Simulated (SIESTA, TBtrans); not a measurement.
# 5 atomic layers of GaSb(001), Sb-terminated, between Mo(100) leads (relaxed at zero bias, lead layers held): electron transport

A study of how the conductance of 5 atomic layers of GaSb(001), Sb-terminated, between Mo(100) leads (relaxed at zero bias, lead layers held) changes with the level of theory. The current runs along the third cell vector; the first and last atoms are layers of the leads.

Program: SIESTA 5.4.2 and TBtrans 5.4.2. Level of theory: PBE, numerical atomic orbitals (DZP), PseudoDojo norm-conserving files converted to PSML; other levels are named step by step, in the first sound run; inputs show where later runs differ. Results are calculated unless marked as measured.

## 1. The structure

The cell holds 31 atoms: 26 Mo, 3 Sb and 2 Ga. Cell: a = 4.469 Å, b = 4.469 Å, c = 29.124 Å, α = 90.0°, β = 90.0°, γ = 90.0°. Regions: left electrode layer, 8 atoms (8 Mo); scattering region, 15 atoms (10 Mo, 3 Sb and 2 Ga); right electrode layer, 8 atoms (8 Mo). The structure's axis is c.

## 2. Relaxation with the leads held

The cell was put together by a script, and a conductance hangs on how the channel binds, so the channel relaxes first, in a cell of fixed length. The input lists the atoms that are held; the electrode layers are among them, since they must match the electrode run.

Contents of RELAX.fdf:

```
SystemLabel RELAX
NumberOfAtoms 31
NumberOfSpecies 3
%block ChemicalSpeciesLabel
  1 42 Mo
  2 51 Sb
  3 31 Ga
%endblock ChemicalSpeciesLabel
LatticeConstant 1.0 Ang
%block LatticeVectors
  4.468915 0.000000 0.000000
  0.000000 4.468915 0.000000
  0.000000 0.000000 29.123510
%endblock LatticeVectors
AtomicCoordinatesFormat Ang
%block AtomicCoordinatesAndAtomicSpecies
  0.000000 0.000000 0.790000 1
  2.234457 2.234457 0.790000 1
  2.234457 0.000000 2.370000 1
  0.000000 2.234457 2.370000 1
  0.000000 0.000000 3.950000 1
  2.234457 2.234457 3.950000 1
  2.234457 0.000000 5.530000 1
  0.000000 2.234457 5.530000 1
  0.000000 0.000000 7.110000 1
  2.234457 2.234457 7.110000 1
  2.234457 0.000000 8.690000 1
  0.000000 2.234457 8.690000 1
  0.000000 0.000000 10.706755 2
  2.234457 0.000000 12.239255 3
  2.234457 2.234457 13.771755 2
  0.000000 2.234457 15.304255 3
  0.000000 0.000000 16.836755 2
  2.234457 0.000000 18.853510 1
  0.000000 2.234457 18.853510 1
  0.000000 0.000000 20.433510 1
  2.234457 2.234457 20.433510 1
  2.234457 0.000000 22.013510 1
  0.000000 2.234457 22.013510 1
  0.000000 0.000000 23.593510 1
  2.234457 2.234457 23.593510 1
  2.234457 0.000000 25.173510 1
  0.000000 2.234457 25.173510 1
  0.000000 0.000000 26.753510 1
  2.234457 2.234457 26.753510 1
  2.234457 0.000000 28.333510 1
  0.000000 2.234457 28.333510 1
%endblock AtomicCoordinatesAndAtomicSpecies
XC.Functional GGA
XC.Authors PBE
PAO.BasisSize DZP
PAO.EnergyShift 0.01 Ry
PAO.SplitNorm 0.15
Mesh.Cutoff 200 Ry
ElectronicTemperature 1200 K
Spin non-polarized
MaxSCFIterations 100
SCF.MustConverge false
SCF.DM.Tolerance 0.001
SCF.H.Tolerance 0.01 eV
SCF.Mixer.Method Pulay
SCF.Mixer.Weight 0.1
SCF.Mixer.History 8
WriteMullikenPop 1
%block kgrid.MonkhorstPack
  3 0 0 0.0
  0 3 0 0.0
  0 0 1 0.0
%endblock kgrid.MonkhorstPack
MD.TypeOfRun Broyden
MD.Steps 14
MD.MaxForceTol 0.1 eV/Ang
MD.MaxDispl 0.15 Ang
Geometry.Must.Converge false
WriteForces true
WriteMDXmol true
%block Geometry.Constraints
  atom [1 -- 8]
  atom [24 -- 31]
%endblock Geometry.Constraints
```

The run is started by

```
$ OMP_NUM_THREADS=1 mpirun -n 4 siesta RELAX.fdf > relax.out
```

What it wrote:

```text
[set-up: chosen lines alone; mixer, timer, moment and ruler lines and repeats of a warning are left out throughout]
                           *  WELCOME TO SIESTA  *
reinit: Reading from file RELAX.fdf
reinit: System Label: RELAX
Semicore shell(s) with  8 electrons included in the valence for Mo
Semicore shell(s) with 10 electrons included in the valence for Sb
Semicore shell(s) with 10 electrons included in the valence for Ga
%block PAO.Basis                 # Define Basis set
# WARNING: This information might be incomplete!
Mo                    5                    # Species label, number of l-shells
 n=4   0   1                         # n, l, Nzeta
   2.931
   1.000
 n=5   0   2                         # n, l, Nzeta
   7.780      5.825
   1.000      1.000
 n=4   1   1                         # n, l, Nzeta
   3.346
   1.000
 n=5   1   1                         # n, l, Nzeta
   7.780
   1.000
 n=4   2   2                         # n, l, Nzeta
   5.681      3.889
   1.000      1.000
Sb                    4                    # Species label, number of l-shells
 n=5   0   2                         # n, l, Nzeta
   5.307      3.824
   1.000      1.000
 n=5   1   2                         # n, l, Nzeta
   6.817      4.987
   1.000      1.000
 n=4   2   1                         # n, l, Nzeta
   3.101
   1.000
 n=5   2   1                         # n, l, Nzeta
   6.817
   1.000
Ga                    4                    # Species label, number of l-shells
 n=4   0   2                         # n, l, Nzeta
   5.761      4.135
   1.000      1.000
 n=4   1   2                         # n, l, Nzeta
   7.969      5.866
   1.000      1.000
 n=3   2   1                         # n, l, Nzeta
   3.094
   1.000
 n=4   2   1                         # n, l, Nzeta
   7.969
   1.000
%endblock PAO.Basis
siesta: System type = bulk
initatomlists: Number of atoms, orbitals, and projectors:     31   584   558
redata: Spin configuration                          = none
redata: Mesh Cutoff                                 =   200.0000 Ry
redata: Max. number of SCF Iter                     =      100
Total number of electrons:   435.000000
siesta: k-grid: Number of k-points = 5
  [ 1 -- 8 ]
  [ 24 -- 31 ]
                        Begin Broyden opt. move =      0
Attempting to read DM from file... Failed...
InitMesh: MESH = 40 x 40 x 250 = 400000
InitMesh: Mesh cutoff (required, used) =   200.000   203.655 Ry
[...]
iscf     Eharris(eV)        E_KS(eV)     FreeEng(eV)     dDmax    Ef(eV) dHmax(eV)
   scf:    1   -60837.763536   -61162.335588   -61162.921782  0.850817 -2.234667 48.210895
   scf:    2   -29398.322095   -51109.969226   -51110.955910  1.649478 -3.331995550.458645
   scf:    3   -59446.584502   -61161.477833   -61162.038699  1.779559 -2.741621 57.893408
   scf:    4   -61272.908610   -61237.974905   -61238.518749  0.192151 -2.705006 26.840939
   scf:    5   -61270.378622   -61257.230857   -61257.815513  0.084964 -2.778282 17.200255
   scf:    6   -61195.426630   -61252.419790   -61253.291001  0.287273 -3.257685 26.847471
   scf:    7   -61255.175560   -61257.431413   -61258.293809  0.039473 -3.330584 22.997794
   scf:    8   -61282.385191   -61275.757907   -61276.598317  0.076962 -3.465982  6.889548
   scf:    9   -61275.023621   -61277.077230   -61277.891791  0.039566 -3.476188  3.712242
   scf:   10   -61276.564230   -61277.297832   -61278.134856  0.016205 -3.489784  2.516135
   scf:   11   -61277.470129   -61277.464189   -61278.296272  0.009472 -3.498978  0.671378
   scf:   12   -61277.465662   -61277.469581   -61278.304097  0.003541 -3.508807  0.721724
[... 103 or more further cycles, with the geometry moves between them ...]
   scf:    1   -61268.087465   -61275.277880   -61276.065813  0.049917 -3.479155  9.712931
   scf:    2    66321.505297   -18854.090856   -18854.834156  1.992606 -6.132079**********
   scf:    3   -60801.357212   -61256.877029   -61257.720535  1.987824 -3.565190 27.213158
   scf:    4   -61253.398648   -61272.276043   -61273.056212  0.089878 -3.537396 12.839862
   scf:    5   -61278.937154   -61278.059710   -61278.869187  0.037789 -3.524772  2.151407
   scf:    6   -61278.194553   -61278.200362   -61279.014737  0.011306 -3.523735  1.389424
   scf:    7   -61278.254004   -61278.246597   -61279.063507  0.004603 -3.523867  0.514054
   scf:    8   -61278.250568   -61278.254361   -61279.072958  0.002504 -3.524176  0.098252
   scf:    9   -61278.254516   -61278.254545   -61279.073155  0.000582 -3.524117  0.080215
   scf:   10   -61278.255049   -61278.254854   -61279.073386  0.000299 -3.524063  0.026785
   scf:   11   -61278.254940   -61278.254911   -61279.073434  0.000214 -3.524017  0.010993
   scf:   12   -61278.254984   -61278.254950   -61279.073442  0.000093 -3.524017  0.004378
SCF Convergence by DM+H criterion
max |DM_out - DM_in|         :     0.0000926525
max |H_out - H_in|      (eV) :     0.0043780498
SCF cycle converged after 12 iterations
[...]
siesta: E_KS(eV) =           -61278.2549
[...]
Max    0.069024    constrained
[...]
outcoor: Relaxed atomic coordinates (Ang):
[...]
siesta: Final energy (eV):
siesta:  Band Struct. =  -11920.313973
siesta:       Kinetic =   23425.491549
siesta:       Hartree =   46956.976781
siesta:         Edftu =       0.000000
siesta:       Eso     =       0.000000
siesta:    Ext. field =       0.000000
siesta:         Exch. =   -9547.514416
siesta:         Corr. =    -725.653971
siesta:     Bulk bias =       0.000000
siesta:   Exch.-corr. =  -10273.168387
siesta:  Ion-electron = -119844.872970
siesta:       Ion-ion =   -1542.681923
siesta:       Ekinion =       0.000000
siesta: D3 dispersion =       0.000000
siesta:         Total =  -61278.254950
siesta:         Fermi =      -3.524017
siesta: Atomic forces (eV/Ang):
siesta:      1   -0.000006   -0.000006   -0.015392
siesta:      2    0.000005    0.000005    0.028107
siesta:      3    0.000005   -0.000006   -0.110465
siesta:      4   -0.000006    0.000005   -0.194781
siesta:      5   -0.000006   -0.000006    0.439348
siesta:      6    0.000004    0.000004    0.394199
siesta:      7    0.000002   -0.000006   -0.457140
siesta:      8   -0.000006    0.000003   -0.371569
siesta:      9    0.000000   -0.000001    0.003982
siesta:     10    0.000001    0.000001    0.002976
siesta:     11   -0.000001   -0.000001   -0.002947
siesta:     12   -0.000001   -0.000000    0.027744
siesta:     13   -0.000001   -0.000001    0.041549
siesta:     14    0.000001   -0.000000    0.030847
siesta:     15    0.000000   -0.000001   -0.000853
siesta:     16   -0.000000    0.000001   -0.025073
siesta:     17    0.000000    0.000001   -0.013065
siesta:     18   -0.000000   -0.000000    0.053485
siesta:     19   -0.000001   -0.000001    0.069024
siesta:     20    0.000000   -0.000000    0.029700
siesta:     21   -0.000001   -0.000000    0.030995
siesta:     22   -0.000001    0.000000    0.005381
siesta:     23    0.000000   -0.000000    0.021452
siesta:     24   -0.000005   -0.000005   -0.313047
siesta:     25    0.000004    0.000004   -0.317144
siesta:     26    0.000005   -0.000006    0.375661
siesta:     27   -0.000006    0.000005    0.309081
siesta:     28   -0.000006   -0.000006   -0.038321
siesta:     29    0.000005    0.000005   -0.064306
siesta:     30    0.000005   -0.000006    0.018853
siesta:     31   -0.000006    0.000005    0.037270
siesta: ----------------------------------------
siesta:    Tot   -0.000014   -0.000014   -0.004451
[...]
WARNING: BASIS_ENTHALPY and BASIS_HARRIS_ENTHALPY files are deprecated. They will be removed in future releases.
[...]
Mulliken Atomic Populations:
Atom #   charge [q] valence [e]  Species
     1    -0.001108   14.001108  Mo
     2    -0.004762   14.004762  Mo
     3     0.004518   13.995482  Mo
     4     0.003205   13.996795  Mo
     5     0.001508   13.998492  Mo
     6    -0.012051   14.012051  Mo
     7    -0.011019   14.011019  Mo
     8     0.004440   13.995560  Mo
     9     0.013129   13.986871  Mo
    10    -0.154139   14.154139  Mo
    11     0.032294   13.967706  Mo
    12     0.062473   13.937527  Mo
    13     0.157901   14.842099  Sb
    14    -0.397296   13.397296  Ga
    15     0.596015   14.403985  Sb
    16    -0.395769   13.395769  Ga
    17     0.155857   14.844143  Sb
    18     0.063103   13.936897  Mo
    19     0.030314   13.969686  Mo
    20     0.013978   13.986022  Mo
    21    -0.151485   14.151485  Mo
    22     0.003367   13.996633  Mo
    23    -0.010069   14.010069  Mo
    24     0.001252   13.998748  Mo
    25    -0.011929   14.011929  Mo
    26     0.000644   13.999356  Mo
    27     0.004225   13.995775  Mo
    28     0.001193   13.998807  Mo
    29    -0.002529   14.002529  Mo
    30     0.001265   13.998735  Mo
    31     0.001475   13.998525  Mo
--------------------
 Total     0.000000
[...]
Job completed
Job completed
```

It took 8 min on 4 MPI ranks of Arm Neoverse V1, shared host; peak memory 1.2 GiB.

Relaxation path:

```tsv
step	energy less that of the first step (eV)
1	0.0000
2	-0.1695
3	-0.5877
4	-0.6511
5	-0.6835
6	-0.6947
7	-0.7550
8	-0.7558
```

The atoms that moved most (Å):

```tsv
atom	dx	dy	dz	length
Sb17	0.000	0.000	0.367	0.367
Sb13	0.000	0.000	-0.360	0.360
Mo18	0.000	0.000	0.116	0.116
Mo12	0.000	0.000	-0.106	0.106
Mo19	0.000	0.000	0.095	0.095
Mo11	0.000	0.000	-0.082	0.082
Ga14	0.000	0.000	-0.051	0.051
Ga16	0.000	0.000	0.051	0.051
```

Final coordinates:

```xyz
31
Lattice="4.4689 0.0000 0.0000 0.0000 4.4689 0.0000 0.0000 0.0000 29.1235" Properties=species:S:1:pos:R:3 pbc="T T T"
Mo    0.0000    0.0000    0.7900
Mo    2.2345    2.2345    0.7900
Mo    2.2345    0.0000    2.3700
Mo    0.0000    2.2345    2.3700
Mo    0.0000    0.0000    3.9500
Mo    2.2345    2.2345    3.9500
Mo    2.2345    0.0000    5.5300
Mo    0.0000    2.2345    5.5300
Mo    0.0000    0.0000    7.1061
Mo    2.2345    2.2345    7.1418
Mo    2.2345    0.0000    8.6079
Mo    0.0000    2.2345    8.5836
Sb    0.0000    0.0000   10.3466
Ga    2.2345    0.0000   12.1881
Sb    2.2345    2.2345   13.7714
Ga    0.0000    2.2345   15.3552
Sb    0.0000    0.0000   17.2037
Mo    2.2345    0.0000   18.9690
Mo    0.0000    2.2345   18.9488
Mo    0.0000    0.0000   20.4465
Mo    2.2345    2.2345   20.4093
Mo    2.2345    0.0000   22.0471
Mo    0.0000    2.2345   22.0548
Mo    0.0000    0.0000   23.5935
Mo    2.2345    2.2345   23.5935
Mo    2.2345    0.0000   25.1735
Mo    0.0000    2.2345   25.1735
Mo    0.0000    0.0000   26.7535
Mo    2.2345    2.2345   26.7535
Mo    2.2345    0.0000   28.3335
Mo    0.0000    2.2345   28.3335
```

Numbers from this step:

```
free energy                            : -61279.0734 eV
Fermi energy                           : -3.524 eV
orbitals                               : 584
largest force component on a free atom : 0.06902 eV/Å
geometry steps                         : 9
```

The path lists 8 of the run's 9 geometries; the energy of the last one is missing from the table. From the first geometry to the last the energy changes by -0.761 eV.

## 3. Bulk run of the lead

This step: PBE, numerical atomic orbitals (DZP), PseudoDojo norm-conserving files converted to PSML; periodic bulk run (SIESTA 5.4.2).

System of this step: principal layer of the lead. The cell holds 8 atoms: 8 Mo. Cell: a = 4.469 Å, b = 4.469 Å, c = 6.320 Å, α = 90.0°, β = 90.0°, γ = 90.0°. The structure's axis is c.

The half-infinite leads enter through self-energies, which come from the Hamiltonian of one bulk principal layer. This run also gives the lead's Fermi level, to which the junction is matched.

Contents of ELEC.fdf:

```
SystemLabel ELEC
NumberOfAtoms 8
NumberOfSpecies 3
%block ChemicalSpeciesLabel
  1 42 Mo
  2 51 Sb
  3 31 Ga
%endblock ChemicalSpeciesLabel
LatticeConstant 1.0 Ang
%block LatticeVectors
  4.468915 0.000000 0.000000
  0.000000 4.468915 0.000000
  0.000000 0.000000 6.320000
%endblock LatticeVectors
AtomicCoordinatesFormat Ang
%block AtomicCoordinatesAndAtomicSpecies
  0.000000 0.000000 0.790000 1
  2.234457 2.234457 0.790000 1
  2.234457 0.000000 2.370000 1
  0.000000 2.234457 2.370000 1
  0.000000 0.000000 3.950000 1
  2.234457 2.234457 3.950000 1
  2.234457 0.000000 5.530000 1
  0.000000 2.234457 5.530000 1
%endblock AtomicCoordinatesAndAtomicSpecies
XC.Functional GGA
XC.Authors PBE
PAO.BasisSize DZP
PAO.EnergyShift 0.01 Ry
PAO.SplitNorm 0.15
Mesh.Cutoff 300 Ry
ElectronicTemperature 300 K
Spin non-polarized
MaxSCFIterations 200
SCF.MustConverge true
SCF.DM.Tolerance 0.0001
SCF.H.Tolerance 0.001 eV
SCF.Mixer.Method Pulay
SCF.Mixer.Weight 0.05
SCF.Mixer.History 10
WriteMullikenPop 1
%block kgrid.MonkhorstPack
  6 0 0 0.0
  0 6 0 0.0
  0 0 16 0.0
%endblock kgrid.MonkhorstPack
Diag.ParallelOverK true
TS.HS.Save true
TS.DE.Save true
```

The run is started by

```
$ OMP_NUM_THREADS=1 mpirun -n 4 siesta ELEC.fdf > periodic.lead.out
```

What it wrote:

```text
[set-up: chosen lines alone; mixer, timer, moment and ruler lines and repeats of a warning are left out throughout]
                           *  WELCOME TO SIESTA  *
reinit: Reading from file ELEC.fdf
reinit: System Label: ELEC
Semicore shell(s) with  8 electrons included in the valence for Mo
Semicore shell(s) with 10 electrons included in the valence for Sb
Semicore shell(s) with 10 electrons included in the valence for Ga
%block PAO.Basis                 # Define Basis set
# WARNING: This information might be incomplete!
Mo                    5                    # Species label, number of l-shells
 n=4   0   1                         # n, l, Nzeta
   2.931
   1.000
 n=5   0   2                         # n, l, Nzeta
   7.780      5.825
   1.000      1.000
 n=4   1   1                         # n, l, Nzeta
   3.346
   1.000
 n=5   1   1                         # n, l, Nzeta
   7.780
   1.000
 n=4   2   2                         # n, l, Nzeta
   5.681      3.889
   1.000      1.000
Sb                    4                    # Species label, number of l-shells
 n=5   0   2                         # n, l, Nzeta
   5.307      3.824
   1.000      1.000
 n=5   1   2                         # n, l, Nzeta
   6.817      4.987
   1.000      1.000
 n=4   2   1                         # n, l, Nzeta
   3.101
   1.000
 n=5   2   1                         # n, l, Nzeta
   6.817
   1.000
Ga                    4                    # Species label, number of l-shells
 n=4   0   2                         # n, l, Nzeta
   5.761      4.135
   1.000      1.000
 n=4   1   2                         # n, l, Nzeta
   7.969      5.866
   1.000      1.000
 n=3   2   1                         # n, l, Nzeta
   3.094
   1.000
 n=4   2   1                         # n, l, Nzeta
   7.969
   1.000
%endblock PAO.Basis
siesta: System type = bulk
initatomlists: Number of atoms, orbitals, and projectors:      8   152   144
redata: Spin configuration                          = none
redata: Mesh Cutoff                                 =   300.0000 Ry
redata: Max. number of SCF Iter                     =      200
Total number of electrons:   112.000000
siesta: k-grid: Number of k-points = 312
Attempting to read DM from file... Failed...
InitMesh: MESH = 48 x 48 x 72 = 165888
InitMesh: Mesh cutoff (required, used) =   300.000   318.846 Ry
[...]
iscf     Eharris(eV)        E_KS(eV)     FreeEng(eV)     dDmax    Ef(eV) dHmax(eV)
   scf:    1   -15228.026392   -15282.080019   -15282.086068  0.473146 -1.941998  6.671241
   scf:    2   -15285.446603   -15283.779786   -15283.787186  0.041579 -2.069887  6.099442
   scf:    3   -15297.134639   -15292.533700   -15292.544712  0.371680 -3.377809  0.167185
   scf:    4   -15292.480397   -15292.524088   -15292.534600  0.028680 -3.270029  0.376602
   scf:    5   -15292.563736   -15292.546920   -15292.557836  0.012454 -3.362046  0.092857
   scf:    6   -15292.549168   -15292.548451   -15292.559475  0.004490 -3.390117  0.005574
   scf:    7   -15292.548478   -15292.548469   -15292.559480  0.000588 -3.388213  0.004340
   scf:    8   -15292.548470   -15292.548470   -15292.559481  0.000041 -3.388457  0.003493
   scf:    9   -15292.548469   -15292.548469   -15292.559481  0.000014 -3.388521  0.003238
mix: Pulay -- inversion failed, > SVD [rank/size] 3 / 8
   scf:   10   -15292.548465   -15292.548468   -15292.559484  0.000174 -3.389556  0.000514
   scf:   11   -15292.548468   -15292.548468   -15292.559484  0.000011 -3.389479  0.000284
SCF Convergence by DM+H criterion
max |DM_out - DM_in|         :     0.0000109131
max |H_out - H_in|      (eV) :     0.0002837422
SCF cycle converged after 11 iterations
[...]
siesta: E_KS(eV) =           -15292.5485
[...]
Max    0.000007    constrained
[...]
siesta: Final energy (eV):
siesta:  Band Struct. =   -3197.837389
siesta:       Kinetic =    4821.119728
siesta:       Hartree =    1931.747087
siesta:         Edftu =       0.000000
siesta:       Eso     =       0.000000
siesta:    Ext. field =       0.000000
siesta:         Exch. =   -2067.482586
siesta:         Corr. =    -172.708916
siesta:     Bulk bias =       0.000000
siesta:   Exch.-corr. =   -2240.191502
siesta:  Ion-electron =   -9558.795292
siesta:       Ion-ion =  -10246.428489
siesta:       Ekinion =       0.000000
siesta: D3 dispersion =       0.000000
siesta:         Total =  -15292.548468
siesta:         Fermi =      -3.389479
[...]
WARNING: BASIS_ENTHALPY and BASIS_HARRIS_ENTHALPY files are deprecated. They will be removed in future releases.
[...]
Mulliken Atomic Populations:
Atom #   charge [q] valence [e]  Species
     1     0.000001   13.999999  Mo
     2    -0.000001   14.000001  Mo
     3     0.000000   14.000000  Mo
     4     0.000000   14.000000  Mo
     5     0.000001   13.999999  Mo
     6    -0.000001   14.000001  Mo
     7     0.000000   14.000000  Mo
     8     0.000000   14.000000  Mo
--------------------
 Total     0.000000
[...]
Job completed
Job completed
```

Elapsed: 35 s, on 4 MPI ranks; peak memory 0.93 GiB.

Numbers from this step:

```
free energy                                    : -15292.5595 eV
Fermi energy                                   : -3.389 eV
orbitals                                       : 152
largest coupling past the next principal layer : 4.31e-7 eV
```

SIESTA lists orbital radii in bohr. The longest on the lead's atoms, 7.78 bohr, is 4.12 Å, so two such orbitals overlap up to 8.23 Å; the nearest atoms of layers two apart are 8.21 Å apart. The projectors of the pseudopotentials let the Hamiltonian reach a little farther than the overlap.

The open system couples each principal layer to its neighbours alone. The stored Hamiltonian's elements past the next layer are 4.3e-7 eV at most, small enough to leave out.

(Continued in part 2 of 3.)

[Logs are printed without paths, hosts, clocks, repeated set-up lines and the standing remarks that a program may print on its own settings, such as how far it seeks lower states.]

[Hosts, paths, dates, database ids (printed as entryN), source tags and the programs' standing remarks are cut or masked in the printed files.]

[The hand estimate by Mott's formula is printed only where it lies within 25 % of the full integral.]
